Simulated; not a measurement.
## RbLiPdC2 (built on the sites of a database entry of Rb2PdC2): phonon inputs changed

Which inputs matter for the phonons of RbLiPdC2 (built on the sites of a database entry of Rb2PdC2), and which break the run?

Method: DFT RPBE, scalar-relativistic, plane waves, PAW.

This is a report of a sequence of runs, with most program output left out.

The structure was built from a prototype and need not be the compound's stable phase.

## (1) Starting point

It takes space group P3m1 (No. 156, trigonal). The conventional cell has a = 5.119 Å, b = 5.119 Å, c = 5.284 Å, α = 90.00°, β = 90.00°, γ = 120.00°. Nearest to Rb lie 6 C at 2.97 to 3.13 Å. Nearest to Li lie 3 Pd at 2.99 Å. Nearest to Pd lie 2 C at 1.99 to 2.02 Å and 3 Li at 2.99 Å. Nearest to C lie 1 C at 1.27 Å and 1 Pd at 2.02 Å and 3 Rb at 2.97 Å. Nearest to C lie 1 C at 1.27 Å and 1 Pd at 1.99 Å and 3 Rb at 3.13 Å. Farther neighbours are not listed.

## (2) Linear response at the zone centre

The cell comes from relaxations at this level that are not shown. The zone centre comes first: it holds the modes that light can see, as far as symmetry allows. The response to a homogeneous field gives the Born charges and the dielectric tensor, and its change with displacement the Raman tensors.

Input file input.yaml:

```yaml
crystal:
  lattice:
    - [5.1190258016, -3.0861e-06, 0.0]
    - [-2.5595102282, 4.4332079299, 0.0]
    - [0.0, 0.0, 5.2840897053]
  atoms:
    - { symbol: Rb, position: [0.3333333333, 0.6666666667, 0.3590777964] }
    - { symbol: Li, position: [0.6666666667, 0.3333333333, 0.8474530493] }
    - { symbol: Pd, position: [0.0, 0.0, -0.0702866388] }
    - { symbol: C, position: [0.0, 0.0, 0.311581815] }
    - { symbol: C, position: [0.0, 0.0, 0.5521739781] }
kpoints:
  mp_grid: { grid: [6, 6, 4] }
hamiltonian:
  xc: rpbe
scf:
  occupations: { method: fixed }
output:
  eigenvalues: true
phonons:
  method: dfpt
  dielectric: true
  rigid_motions: translations
  raman: true
```

Command:

```bash
$ dft run input.yaml --threads 8 --pin off --max-ram 14336MiB --backend cpu --events-out ev --progress --plain --runs-dir out
```

Wall time 9.6 min (8 threads of Intel Xeon Platinum 8488C (Sapphire Rapids), shared host); peak memory 6.4 GiB.

A gap read on the k-mesh alone can miss the band edges.

This step gave:

```
gap on the k-mesh                                       : 0.9325 eV
volume per atom                                         : 23.98 Å³
sum-rule residual before enforcement                    : 3.70e-4 eV/Å²
miss of the charge sum rule                             : 0.003788 e
estimated error of the dielectric tensor                : 0.2001
estimated error of the Born charges                     : 0.1201 e
point group                                             : 3m
highest optical mode at the zone centre (no LO-TO term) : 1818 cm⁻¹
lowest optical zone-centre mode                         : 23.35 cm⁻¹
mean high-frequency dielectric constant                 : 6.455
largest Born charge (third of the trace)                : -1.542 e
mean static dielectric constant                         : 43.75
top of the zone-centre spectrum with the field          : 1819 cm⁻¹
```

Without the LO-TO term. Patterns of degenerate modes are one choice out of their space. Modes at Γ, with each element's share of the kinetic energy:

```csv
mode,frequency (cm⁻¹),symmetry,Rb %,Li %,Pd %,C %
1,0.0,acoustic,38,3,48,11
2,0.0,acoustic,38,3,48,11
3,0.0,acoustic,38,3,48,11
4,23.4,A1,53,5,33,8
5,83.9,E,4,82,11,3
6,83.9,E,4,82,11,3
7,110.9,E,54,14,32,0
8,110.9,E,54,14,32,0
9,144.3,A1,8,91,0,0
10,307.7,E,3,1,8,88
11,307.7,E,3,1,8,88
12,366.3,E,1,0,1,98
13,366.3,E,1,0,1,98
14,509.1,A1,0,0,19,81
15,1818.0,A1,0,0,0,100
```

Displacements in mode 4 (23.4 cm⁻¹), the largest set to 1:
```
Rb1  0.00  0.00  0.90
Li2  0.00  0.00  1.00
Pd3  0.00  0.00 -0.63
C4   0.00  0.00 -0.67
C5   0.00  0.00 -0.68
```

Displacements in mode 9 (144.3 cm⁻¹), the largest set to 1:
```
Rb1  0.00  0.00 -0.09
Li2  0.00  0.00  1.00
Pd3  0.00  0.00  0.01
C4   0.00  0.00 -0.01
C5   0.00  0.00 -0.01
```

Before it was imposed, the acoustic sum rule was missed by 3.7e-4 eV/Å² and the charge sum rule by 0.0038 e. Small misses are needed for a sound result but don't prove that mesh and cutoff are converged. The lowest optical mode is real, 23.4 cm⁻¹.

The log warns of the k mesh: “the force constants stand on the 6×6×4 k-mesh, whose period is 9.08 times the interband length at k = (0.0000, -0.5000, -0.5000), direct gap 0.933 eV, under 14: take them and everything formed from them as unconverged”.

## (3) The dispersion

Stability and thermal properties need the whole zone. Linear response on a 3×3×2 q mesh gives force constants as far as a supercell of that size would, and the tensors from the zone-centre run are typed in so that the long-range dipole term is interpolated apart.

input.yaml, the sections that differ from step 2:

```yaml
phonons:
  method: dfpt
  qmesh: [3, 3, 2]
  temperatures: { t_max: 1000, t_step: 50 }
  qpath:
    path:
      - [[0.0, 0.0, 0.0], [0.5, 0.0, 0.0], [0.33333333, 0.33333333, 0.0], [0.0, 0.0, 0.0], [0.0, 0.0, 0.5], [0.5, 0.0, 0.5], [0.33333333, 0.33333333, 0.5], [0.0, 0.0, 0.5]]
      - [[0.5, 0.0, 0.5], [0.5, 0.0, 0.0]]
      - [[0.33333333, 0.33333333, 0.5], [0.33333333, 0.33333333, 0.0]]
    npoints: 10
  non_analytic_term:
    high_frequency_dielectric_tensor: [[4.0094, 0.0, 0.0], [0.0, 4.0094, 0.0], [0.0, 0.0, 11.3449]]
    born_effective_charges:
      - { species: Rb, tensor: [[1.2302, 0.0, 0.0], [0.0, 1.2302, 0.0], [0.0, 0.0, 1.1252]] }
      - { species: Li, tensor: [[1.3978, 0.0, 0.0], [0.0, 1.3978, 0.0], [0.0, 0.0, 1.0397]] }
      - { species: Pd, tensor: [[-1.3063, 0.0, 0.0], [0.0, -1.3063, 0.0], [0.0, 0.0, -2.0137]] }
      - { species: C, tensor: [[-0.6561, 0.0, 0.0], [0.0, -0.6561, 0.0], [0.0, 0.0, 0.5158]] }
      - { species: C, tensor: [[-0.6655, 0.0, 0.0], [0.0, -0.6655, 0.0], [0.0, 0.0, -0.6669]] }
    source: "zone-centre run at this cell"
# crystal, kpoints, hamiltonian, scf, output: as in step 2
```

Elapsed: 2.8 min, on 8 threads; peak memory 1.4 GiB; 21 min of CPU time.

This step gave:

- sum-rule residual before enforcement: 9.73e-5 eV/Å²
- lowest frequency on the path: -89.78 cm⁻¹
- highest frequency on the path or at a solved wavevector: 1819 cm⁻¹
- lowest mode on the q mesh (acoustic modes at Γ apart): -88.5 cm⁻¹

Frequencies (cm⁻¹) solved at each irreducible wavevector; negative means imaginary. Frequencies by wavevector, by row:

```csv
q in reciprocal lattice units,star,mode 1,mode 2,mode 3,mode 4,mode 13,mode 14,mode 15
0 0 0,1,0,0,0,23.4,366.3,509.1,1818
0 0 -0.5,1,29,29,57.7,63,464.8,565.7,1794
0 0.3333 0,6,-67.1,11.3,31.5,70.8,367.4,508.1,1818
0 0.3333 -0.5,6,-46.2,-24.3,43.4,59.5,464.5,565.6,1789
0.3333 0.3333 0,2,-78,10.1,42.2,48.8,367.1,507.5,1818
0.3333 0.3333 -0.5,2,-88.5,-79.9,64.1,77.5,464.2,565.6,1786
```

Symmetry leaves 6 wavevectors to solve. The lowest mode among them, the acoustic zeros apart, lies at q = (0.333, 0.333, -0.5) and is imaginary, 88.5i cm⁻¹, so the energy falls along it.

## (4) Test: Fermi-Dirac smearing 1 eV

The change under test: Fermi-Dirac smearing 1 eV. Smearing changes how the states near the Fermi level or the gap screen a displacement. Against the base run the input also has a 2×2×2 q mesh, no typed dielectric and Born tensors and a cap on SCF iterations.

input.yaml, the sections that differ from step 3:

```yaml
scf:
  occupations: { method: fermi_dirac, width: 1.0 }
  max_iter: 80
phonons:
  method: dfpt
  qmesh: [2, 2, 2]
  temperatures: { t_max: 1000, t_step: 50 }
  qpath:
    path:
      - [[0.0, 0.0, 0.0], [0.5, 0.0, 0.0], [0.33333333, 0.33333333, 0.0], [0.0, 0.0, 0.0], [0.0, 0.0, 0.5], [0.5, 0.0, 0.5], [0.33333333, 0.33333333, 0.5], [0.0, 0.0, 0.5]]
      - [[0.5, 0.0, 0.5], [0.5, 0.0, 0.0]]
      - [[0.33333333, 0.33333333, 0.5], [0.33333333, 0.33333333, 0.0]]
    npoints: 10
# crystal, kpoints, hamiltonian, output: as in step 3
```

Run time: 3.5 min. Hardware: 8 threads; peak memory 3.4 GiB.

The run finished. A setting was moved off its sound value on purpose, so it serves as a test and not as the result.

The fault put into the input: a smearing of electronvolts.

## (5) Test: spin polarisation on

The change under test: spin polarisation on. A non-magnetic cell should fall back to the same result. Against the base run the input also has no typed dielectric and Born tensors, no q mesh and Gaussian smearing of 0.05 eV.

Input file input.yaml:

```yaml
crystal:
  lattice:
    - [5.1190258016, -3.0861e-06, 0.0]
    - [-2.5595102282, 4.4332079299, 0.0]
    - [0.0, 0.0, 5.2840897053]
  atoms:
    - { symbol: Rb, position: [0.3333333333, 0.6666666667, 0.3590777964], spin: 1.0 }
    - { symbol: Li, position: [0.6666666667, 0.3333333333, 0.8474530493] }
    - { symbol: Pd, position: [0.0, 0.0, -0.0702866388] }
    - { symbol: C, position: [0.0, 0.0, 0.311581815] }
    - { symbol: C, position: [0.0, 0.0, 0.5521739781] }
kpoints:
  mp_grid: { grid: [6, 6, 4] }
hamiltonian:
  xc: rpbe
scf:
  occupations: { method: gaussian, width: 0.05 }
output:
  eigenvalues: true
  populations: true
magnetization:
  spin_polarized: true
phonons:
  method: dfpt
```

It took 28 s on 8 threads; peak memory 1.2 GiB.

Numbers from this step:

- gap by spin: 0.9325, 0.9325 eV
- sum-rule residual before enforcement: 6.95e-5 eV/Å²

Without the LO-TO term. Patterns of degenerate modes are one choice out of their space. The modes at Γ (shares of kinetic energy by element, %):

(Unchanged from step 2.)

With spin polarisation on the modes at Γ move by less than 0.1 cm⁻¹.

## (6) Results

| Quantity | Value |
| --- | --- |
| highest optical mode at the zone centre (no LO-TO term), base | 1818 cm⁻¹ |
| lowest optical zone-centre mode, base | 23.4 cm⁻¹ |
| highest optical mode at the zone centre (no LO-TO term), spin polarisation on | 1818 cm⁻¹ |
| lowest optical zone-centre mode, spin polarisation on | 23.4 cm⁻¹ |

In words: Of the tests that ran, the largest move (62.5 cm⁻¹) comes with Fermi-Dirac smearing 1 eV. With Fermi-Dirac smearing 1 eV the modes at Γ move by up to 62.5 cm⁻¹, and the result is not to be trusted. With spin polarisation on the modes at Γ move by less than 0.1 cm⁻¹. The base run itself has imaginary modes: it ran to its end, but the structure is not a minimum. With the field response the log warns that the k mesh is coarse for the force constants too, so the frequencies may not be converged. The program warns that the interpolation holds no quadrupole term, so branches close to Γ can be off in this crystal. In at least one run the field response is not settled by the k meshes in reach, so its dielectric tensor, Born charges and longitudinal modes are rough. The program warns that the Raman tensors are not converged in the k mesh, so the intensities are rough. The starting cell was built on a prototype and not taken from a measurement, so the phase need not exist. These are harmonic frequencies at zero temperature: anharmonic shifts, linewidths and thermal expansion are left out.

[Logs are printed without paths, hosts, clocks, repeated set-up lines and the standing remarks that a program may print on its own settings, such as how far it seeks lower states.]

[Hosts, paths, dates, database ids (printed as entryN), source tags and the programs' standing remarks are cut or masked in the printed files.]
